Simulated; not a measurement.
# Ti2NCl2 MXene monolayer in a perpendicular field, part 2 of 2

Aim: how the Ti2NCl2 MXene monolayer screens a field along its normal, and what the field does to its bands. A positive field points along +c.

Plane-wave DFT, PBE-D3(BJ), built-in PAW (set soft_1); PAW set soft_1.

So far. Step 2 (Relaxing the slab): The lattice constant a goes from 3.029 to 3.200 Å.

### 3. Atoms held, field 0

A sawtooth potential applies the field, turning back in the middle of the vacuum. With the dipole correction the typed value is the field outside the slab. The induced dipole is small, so the SCF threshold is tight.

The cell differs from the one that the last finished run ended in (c 42.751 → 23.391 Å).

Contents of input.yaml:

```yaml
crystal:
  lattice:
    - [3.2002881199, 0.0, 0.0]
    - [-1.60014406, 2.7715308113, 0.0]
    - [0.0, 0.0, 23.3914478379]
  atoms:
    - { symbol: Cl, position: [0.3333333333, 0.6666666667, 0.3847560041] }
    - { symbol: Ti, position: [0.6666666667, 0.3333333333, 0.4565507614] }
    - { symbol: "N", position: [0.0, 0.0, 0.5] }
    - { symbol: Ti, position: [0.3333333333, 0.6666666667, 0.5434492386] }
    - { symbol: Cl, position: [0.6666666667, 0.3333333333, 0.6152439959] }
kpoints:
  mp_grid: { grid: [18, 18, 1] }
  band_path:
    path: [[0, 0, 0], [0.5, 0, 0], [0.33333333, 0.33333333, 0], [0, 0, 0]]
    npoints: 16
hamiltonian:
  xc: pbe
  dispersion: d3bj
  pseudopotentials: { kind: paw, paw: { folder: soft_1 } }
scf:
  occupations: { method: fermi_dirac, width: 0.02585 }
  convergence: { dr2_threshold: 1.0e-10 }
efield:
  axis: 3
  dipole_correction: true
  ramp_position: 0.97
  ramp_width: 0.06
  amplitude: 0
output:
  dos: { projected: true, e_range: [-6, 5] }
  write_potential: true
  write_density: true
  volumetric_format: npy
  elf: true
```

Launch:

```bash
$ dft run input.yaml --threads 2 --pin off --max-ram 3072MiB --backend cpu --events-out ev --progress --plain --runs-dir out
```

Numbers of over 12 decimals in the logs are rounded to 6 here.

Output:

```text
[...]
Crystal: 5 atoms, lattice volume = 207.475 Å³
Basis set: ecut = 420 eV, 4123 PW (Γ)
Bands: 27, of which v1, the nominal top of the filled ones, is band 22 counted from 1 (21 counted from 0)
Symmetry: 6 space group operations
k-points: 37 of 324 (time reversal used)
[...]
SCF iter   1: F=—  HF=-7555.893794 eV  |F-HF|=—  |Δ(HF+E_count)|=         —  Δρ=6.26e-2  dr2=1.69e1  ethr=3.10e-3  p=-0.000 e·Å  D=-1.04e-14 V/Å  ΔV_dip=0.00 eV  dr2_dipole=2.15e-9  V_vac-E_F(+/−)=7.18/7.18 eV  ⟨swp⟩=9.5  Hψ=5879  notcnv=0
efield: sawtooth ramp at fractional position 0.9700 (set: `efield.ramp_position`, or a place that a band, a saddle search or an elastic batch's reference lends), width 0.0600; the density the first Hamiltonian is built on has a dipole p = -0.000 e·Å; the dipole correction subtracts the counter field D = -1.04e-14 V/Å, which shifts the + side's vacuum level by +0.00 eV against the − side's; the planar-averaged density in the ramp window peaks in size at 2.0e-6 e/Å³
[...]
SCF iter   2: F=—  HF=-7556.723822 eV  |F-HF|=—  |Δ(HF+E_count)|=   8.30e-1  Δρ=9.48e-2  dr2=2.44e1  ethr=3.10e-3  p=0.000 e·Å  D=1.44e-4 V/Å  ΔV_dip=-0.00 eV  dr2_dipole=7.58e-7  V_vac-E_F(+/−)=1.95/1.95 eV  ⟨swp⟩=4.3  Hψ=3049  notcnv=0  defer=25
[...]
SCF iter  12: F=-7552.170922 eV  HF=-7552.170922 eV  |F-HF|=7.28e-12  |Δ(HF+E_count)|=  1.30e-10  Δρ=8.82e-8  dr2=2.30e-11  ethr=1.00e-12  p=-0.000 e·Å  D=-3.36e-8 V/Å  ΔV_dip=0.00 eV  dr2_dipole=4.42e-15  V_vac-E_F(+/−)=4.28/4.28 eV  ⟨swp⟩=8.6  Hψ=3510  notcnv=0
SCF 1 converged in 12 iterations: F = -7552.170922 eV  dr2 = 2.30e-11
[...]
NSCF: frozen V_eff on 49 k-points
efield: sawtooth ramp at fractional position 0.9700 (kept from the solve that this one continues, or follows in the run), width 0.0600; the density the first Hamiltonian is built on has a dipole p = -0.000 e·Å; the dipole correction subtracts the counter field D = -3.36e-8 V/Å, which shifts the + side's vacuum level by +0.00 eV against the − side's; the planar-averaged density in the ramp window peaks in size at 2.2e-6 e/Å³
WARN: The output density's exchange-correlation potential varies sharply where the density is thin. Do not read a vacuum level from v_tot or v_xc, or from such a field of the output density. On a cell that repeats whose density bears no net charge and no dipole along the vacuum's axis use v_es (v_loc + v_h of the components); under efield.dipole_correction with no amplitude use v_es + v_field, which holds any externa [...]
SCF converged after 12 iterations
Free energy (F): -7552.170922 eV
[...]
Internal energy: -7552.165696 eV  (E = F + TS)
E sigma→0 (E₀):  -7552.168309 eV
Entropy (-TS):   -0.005226 eV (-1.045 meV/atom)
Fermi energy:    1.322172 eV
Dipole field:    D = 0.000000 V/Å  (p = 0.000000 e·Å, saw-weighted, corrected)
Work function:   Φ+ = 4.2769 eV   Φ− = 4.2769 eV
Levels:          The Fermi level and band energies are counted from a zero that moves with the ramp; work functions are not
[...]
--- Band table (eV; the first three rows and the last of 37) ---
  k-point 0: bands = [... 18 lower, -1.5969, -1.5969, 0.5805, 0.5805, 1.7366, 2.5435, 2.7031, 2.7031, ... 1 higher]
  k-point 1: bands = [... 18 lower, -1.8027, -1.6638, 0.5482, 0.6444, 1.7373, 2.4535, 2.7109, 2.8457, ... 1 higher]
  k-point 2: bands = [... 18 lower, -2.2534, -1.8328, 0.4224, 0.8129, 1.7407, 2.3456, 2.7318, 2.8510, ... 1 higher]
  k-point 36: bands = [... 18 lower, -3.9372, -3.2218, 1.2738, 1.2738, 1.3191, 3.1491, 3.1491, 3.1896, ... 1 higher]
```

Run time: 36 s. Hardware: 2 threads of Arm Neoverse N1, shared host; peak memory 0.54 GiB.

This step gave:

```
energy at zero smearing   : -7552.1683 eV
work function, upper face : 4.277 eV
dipole along the normal   : 6.21e-8 e·Å
```

Running mean over a fixed 2.8 Å (it still follows the layers) of the planar mean; the ramp of the sawtooth is left out. The electron's electrostatic potential energy less the Fermi level by z:

```
z (Å)  electron's electrostatic potential energy less the Fermi level (eV)
    3                                                                 4.28
    4                                                                 4.28
    5                                                                 4.28
    6                                                                 4.26
    7                                                                 3.60
    8                                                               -0.549
    9                                                                -4.59
   10                                                                -9.08
   11                                                                -10.2
   12                                                                -11.2
   13                                                                -9.47
   14                                                                -6.79
   15                                                                -1.99
   16                                                                 2.23
   17                                                                 4.20
   18                                                                 4.27
   19                                                                 4.28
   20                                                                 4.28
```

The density of states has structure finer than the step of the table below, so its rows give means over 0.25 eV, whole bins alone (the curve runs from -6 to 1.25 eV). Peaks (eV: height): -5.500: 10.4, -5.310: 31.5, -4.760: 12.3, -4.540: 11.6, 0.420: 9.38, 1.170: 7.74.

Table of density of states by energy, zero at the Fermi level; means over each step:

```
energy (eV)  density of states (states/eV a cell)
      -5.75                                  3.19
      -5.50                                  6.60
      -5.25                                  7.84
      -5.00                                  5.24
      -4.75                                  6.93
      -4.50                                  6.01
      -4.25                                  5.11
      -4.00                                  3.60
      -3.75                                  2.23
      -3.50                                  1.39
      -3.25                                 0.586
      -3.00                                 0.342
      -2.75                                     0
      -2.50                                     0
      -2.25                                 0.106
      -2.00                                  1.00
      -1.75                                  1.17
      -1.50                                  1.41
      -1.25                                  2.13
      -1.00                                  1.31
      -0.75                                 0.866
      -0.50                                  1.23
      -0.25                                  2.07
       0.00                                  1.62
       0.25                                  1.25
       0.50                                  3.33
       0.75                                  2.19
       1.00                                  3.94
```

Projected DOS per atom over height of the atomic layer and energy from the Fermi level. Layers: Cl Ti N Ti Cl from below.

Values in states/eV, 22 rows by 5 columns, each cell a mean:
```
0.17 2.05 0.25 2.05 0.17
0.07 1.03 0.09 1.03 0.07
0.09 1.14 0.06 1.14 0.09
0.06 0.63 0.03 0.63 0.06
0.08 0.87 0.03 0.87 0.08
0.03 0.52 0.02 0.52 0.03
0.04 0.47 0.03 0.47 0.04
0.09 0.79 0.06 0.79 0.09
0.06 0.60 0.04 0.60 0.06
0.04 0.49 0.02 0.49 0.04
0.01 0.16 0.00 0.16 0.01
0.00 0.00 0.00 0.00 0.00
0.04 0.00 0.01 0.00 0.04
0.23 0.02 0.06 0.02 0.23
0.60 0.08 0.08 0.08 0.60
1.09 0.15 0.19 0.15 1.09
1.73 0.30 0.64 0.30 1.73
1.65 0.50 1.95 0.50 1.65
1.90 0.47 1.63 0.47 1.90
1.38 0.61 1.89 0.61 1.38
1.59 0.79 2.05 0.79 1.59
1.02 0.27 0.40 0.27 1.02
```
Columns: height of the atomic layer (Å) from 9 to 14.4 (not evenly spaced); rows upwards: energy from the Fermi level (eV) from -5.96 to 1.24.

The electronic bands at the labelled points (eV, zero at the Fermi level):

```
  point  band 19  band 20  band 21  band 22  band 23  band 24  band 25  band 26
      Γ    -2.92    -2.92    -0.74    -0.74     0.41     1.22     1.38     1.38
halfway    -3.92    -3.65    -1.54     0.13     0.45     1.16     1.51     1.65
      M    -4.27    -3.99    -2.18     1.06     1.23     1.73     1.78     1.80
halfway    -4.88    -4.54    -1.38     0.60     0.79     1.62     1.92     2.12
      K    -5.26    -4.54    -0.05    -0.05     0.00     1.83     1.83     1.87
halfway    -4.31    -4.20    -1.20    -0.41     1.00     1.29     1.38     1.98
      Γ    -2.92    -2.92    -0.74    -0.74     0.41     1.22     1.38     1.38
```

ELF in the ca plane at fractional y = 0.333, with atoms of Ti and Cl within 0.2 Å of it. It is the smooth field of the valence electrons, not physical close to the nuclei.

Ten even steps from '0' (0.00) to '9' (0.88), each cell a mean:
```
00000000000000001245531343223112699998520000
00000000000000000001103787512214887899741000
00000000000000000000004877612225873599852000
00000000000000000011212787412214897899741000
00000000000000001345641243233111589997520000
00000000000000013678874112453111145542100000
00000000000000014789985224663121011100000000
00000000000000013678873112453111156653100000
```
Columns run along c (16.0 Å, from fractional 0.08 to 0.76 of the cell), rows up along a (3.2 Å). Atoms in or near the plane, at fractional coordinates: Ti at (0.46, 0.67), Cl at (0.62, 0.67).

Valence density in the ca plane at fractional y = 0.333, with atoms of Ti and Cl within 0.2 Å of it. It is the smooth field of the valence electrons, not physical close to the nuclei.

Ten steps, logarithmic in the rise over the least value, from '0' (0 e/Å³) to '9' (11 e/Å³), each cell a mean:
```
00000000000000112223554322222345431000000000
00000000000000011125897422123455553100000000
00000000000000001126998521123554553100000000
00000000000000011125887422123455542100000000
00000000000000122223454322222344431000000000
00000000000000133332222333332222210000000000
00000000000001234432123333332111100000000000
00000000000000123332223333322222210000000000
```
Columns run along c (16.0 Å, from fractional 0.14 to 0.82 of the cell), rows up along a (3.2 Å). Atoms in or near the plane, at fractional coordinates: Ti at (0.46, 0.67), Cl at (0.62, 0.67).

Electrostatic potential energy in the ca plane at fractional y = 0.333, with atoms of Ti and Cl within 0.2 Å of it. With pseudopotentials it is smooth inside the atoms' cores, unlike the true potential.

Ten even steps from '0' (-40 eV) to '9' (6 eV), each cell a mean:
```
99999999999999999999987433688888864479999999
99999999999999999999984000278888710028999999
99999999999999999999973000168998600017999999
99999999999999999999984100378888720038999999
99999999999999999999887534688888875579999999
99999999999999999998888888887667889999999999
99999999999999999987788888887656899999999999
99999999999999999998888878888767888999999999
```
Columns run along c (16.0 Å, from fractional 0.08 to 0.76 of the cell; values clipped at the 3rd and 97th percentile), rows up along a (3.2 Å). Atoms in or near the plane, at fractional coordinates: Ti at (0.46, 0.67), Cl at (0.62, 0.67).

The work function of the upper face is 4.28 eV.

### 4. Atoms held, field 0.1 V/Å

Changes to input.yaml since step 3:

```diff
@@ -26,7 +26,6 @@
   dipole_correction: true
-  ramp_position: 0.97
-  ramp_width: 0.06
-  amplitude: 0
+  ramp_position: 0.9453
+  ramp_width: 0.1094
+  amplitude: 0.1
 output:
-  dos: { projected: true, e_range: [-6, 5] }
   write_potential: true
@@ -34,2 +33 @@
   volumetric_format: npy
-  elf: true
```

Output:

```text
[...]
Crystal: 5 atoms, lattice volume = 207.475 Å³
Basis set: ecut = 420 eV, 4123 PW (Γ)
Bands: 27, of which v1, the nominal top of the filled ones, is band 22 counted from 1 (21 counted from 0)
Symmetry: 6 space group operations
k-points: 37 of 324 (time reversal used)
[...]
k-point 0: bands = [... 18 lower, -1.5964, -1.5964, 0.5803, 0.5803, 1.7363, 2.5432, 2.7028, 2.7028, ... 1 higher]
  k-point 1: bands = [... 18 lower, -1.8021, -1.6633, 0.5479, 0.6441, 1.7370, 2.4532, 2.7107, 2.8454, ... 1 higher]
  k-point 2: bands = [... 18 lower, -2.2546, -1.8322, 0.4221, 0.8126, 1.7404, 2.3453, 2.7315, 2.8508, ... 1 higher]
  k-point 36: bands = [... 18 lower, -3.9192, -3.2220, 1.2717, 1.2754, 1.3188, 3.1488, 3.1490, 3.1893, ... 1 higher]
[key lines of the parts left out:]
SCF converged after 12 iterations
Free energy (F): -7552.172584 eV
Fermi energy:    1.321906 eV
Dipole field:    D = 0.028986 V/Å  (p = 0.033235 e·Å, saw-weighted, corrected)
```

Run time: 35 s. Hardware: 2 threads; peak memory 0.52 GiB; 69 s of CPU time.

The dipole is 0.0332 e·Å.

### 5. Atoms held, field -0.1 V/Å

Changes to input.yaml since step 4:

```diff
@@ -28,3 +28,3 @@
   ramp_width: 0.1094
-  amplitude: 0.1
+  amplitude: -0.1
 output:
```

Output:

```text
[...]
Crystal: 5 atoms, lattice volume = 207.475 Å³
Basis set: ecut = 420 eV, 4123 PW (Γ)
Bands: 27, of which v1, the nominal top of the filled ones, is band 22 counted from 1 (21 counted from 0)
Symmetry: 6 space group operations
k-points: 37 of 324 (time reversal used)
[...]
k-point 0: bands = [... 18 lower, -1.5964, -1.5964, 0.5803, 0.5803, 1.7363, 2.5432, 2.7028, 2.7028, ... 1 higher]
  k-point 1: bands = [... 18 lower, -1.8021, -1.6633, 0.5479, 0.6441, 1.7370, 2.4532, 2.7107, 2.8454, ... 1 higher]
  k-point 2: bands = [... 18 lower, -2.2546, -1.8322, 0.4221, 0.8126, 1.7404, 2.3453, 2.7315, 2.8508, ... 1 higher]
  k-point 36: bands = [... 18 lower, -3.9192, -3.2220, 1.2717, 1.2754, 1.3188, 3.1488, 3.1490, 3.1893, ... 1 higher]
[key lines of the parts left out:]
SCF converged after 12 iterations
Free energy (F): -7552.172584 eV
Fermi energy:    1.321906 eV
Dipole field:    D = -0.028986 V/Å  (p = -0.033235 e·Å, saw-weighted, corrected)
```

Run time: 35 s. Hardware: 2 threads; peak memory 0.52 GiB.

The dipole is -0.0332 e·Å.

### 6. Response, atoms held

This step: plane-wave DFT, PBE-D3(BJ), built-in PAW (set soft_1); response to a field along the normal, atoms held; PAW set soft_1.

The dipoles give the slope, and the difference of two potentials shows where the field is screened.

This step gave:

| Item | Value |
| --- | --- |
| equivalent conductor thickness p/(ε₀AE) | 6.780 Å |
| distance between the outer atoms | 5.391 Å |

Table of dipole of the cell by applied field:

```
applied field (V/Å)  dipole of the cell (e·Å)
            -0.1000                   -0.0332
             0.0000                    6.2e-8
             0.1000                    0.0332
```

Local field over the applied field, running mean. From the potentials at -0.1 and 0.1 V/Å; running mean over 2.5 Å. Table of local field over applied field by z:

```
z (Å)  local field over applied field
  4.5                           1.000
  5.0                           0.999
  5.5                           0.995
  6.0                           0.984
  6.5                           0.949
  7.0                           0.866
  7.5                           0.721
  8.0                           0.545
  8.5                           0.371
  9.0                           0.237
  9.5                           0.150
 10.0                           0.103
 10.5                          0.0818
 11.0                          0.0679
 11.5                          0.0475
 12.0                          0.0511
 12.5                          0.0715
 13.0                          0.0850
 13.5                           0.111
 14.0                           0.166
 14.5                           0.261
 15.0                           0.407
 15.5                           0.585
 16.0                           0.756
 16.5                           0.889
 17.0                           0.960
 17.5                           0.987
 18.0                           0.996
 18.5                           0.999
 19.0                           1.000
```

Electrons, planar mean, per unit field. Induced electron density against z:

z (Å), induced electron density (e/Å³ per V/Å) and a bar from the least value:
```
      4.5    0.00000 ##############
      5.0    0.00001 ##############
      5.5    0.00002 ##############
      6.0    0.00007 ###############
      6.5    0.00022 ###############
      7.0    0.00068 #################
      7.5    0.00188 ######################
      8.0    0.00365 ##############################
      8.5    0.00281 ##########################
      9.0    0.00109 ###################
      9.5   -0.00049 ############
     10.0   -0.00111 ##########
     10.5    0.00144 #####################
     11.0    0.00071 #################
     11.5    0.00012 ###############
     12.0   -0.00024 #############
     12.5   -0.00111 ##########
     13.0   -0.00085 ###########
     13.5    0.00134 ####################
     14.0    0.00002 ##############
     14.5   -0.00131 #########
     15.0   -0.00332 
     15.5   -0.00334 
     16.0   -0.00154 ########
     16.5   -0.00054 ############
     17.0   -0.00017 ##############
     17.5   -0.00005 ##############
     18.0   -0.00001 ##############
     18.5    0.00000 ##############
     19.0    0.00000 ##############
```

By hand: between -0.1 and 0.1 V/Å the dipole changes by 0.06647 e·Å, a slope of 0.3323 e·Å²/V. A perfect conductor of thickness t has p = ε₀AEt, so t = 180.95 × 0.3323 / 8.870 = 6.78 Å (e/ε₀ = 180.95 V·Å, A in Å²).

The induced dipole is that of a conductor 6.78 Å thick.

### 7. Outcome

```json
{
  "gap without field": "none",
  "work function, upper face": "4.28 eV",
  "equivalent conductor thickness, atoms held": "6.78 Å"
}
```

In words: The induced dipole equals that of a perfect conductor 6.78 Å thick, while the outer atoms lie 5.39 Å apart. There is no gap over 0.03 eV, with or without the field. The first relaxation ran with spin and lost its moment, and the later runs have none; other magnetic states were not tried. The MXene's terminations sit over the metal atoms of its far layer; the site over carbon or nitrogen, which some compounds prefer, was not run.

[Logs are printed without paths, hosts, clocks, repeated set-up lines and the standing remarks that a program may print on its own settings, such as how far it seeks lower states.]

[Hosts, paths, dates, database ids (printed as entryN), source tags and the programs' standing remarks are cut or masked in the printed files.]

[Maps of the electrostatic potential energy from the program leave out the sawtooth potential of an applied field or a dipole correction, so their vacuum need not be flat; planar profiles and work functions include it.]

[The density of states shown here was stored with 400 of the rows of the run's finer table, so its peaks can read low, often by over a quarter, or be missed, and its means over a window can be off by a tenth or more.]
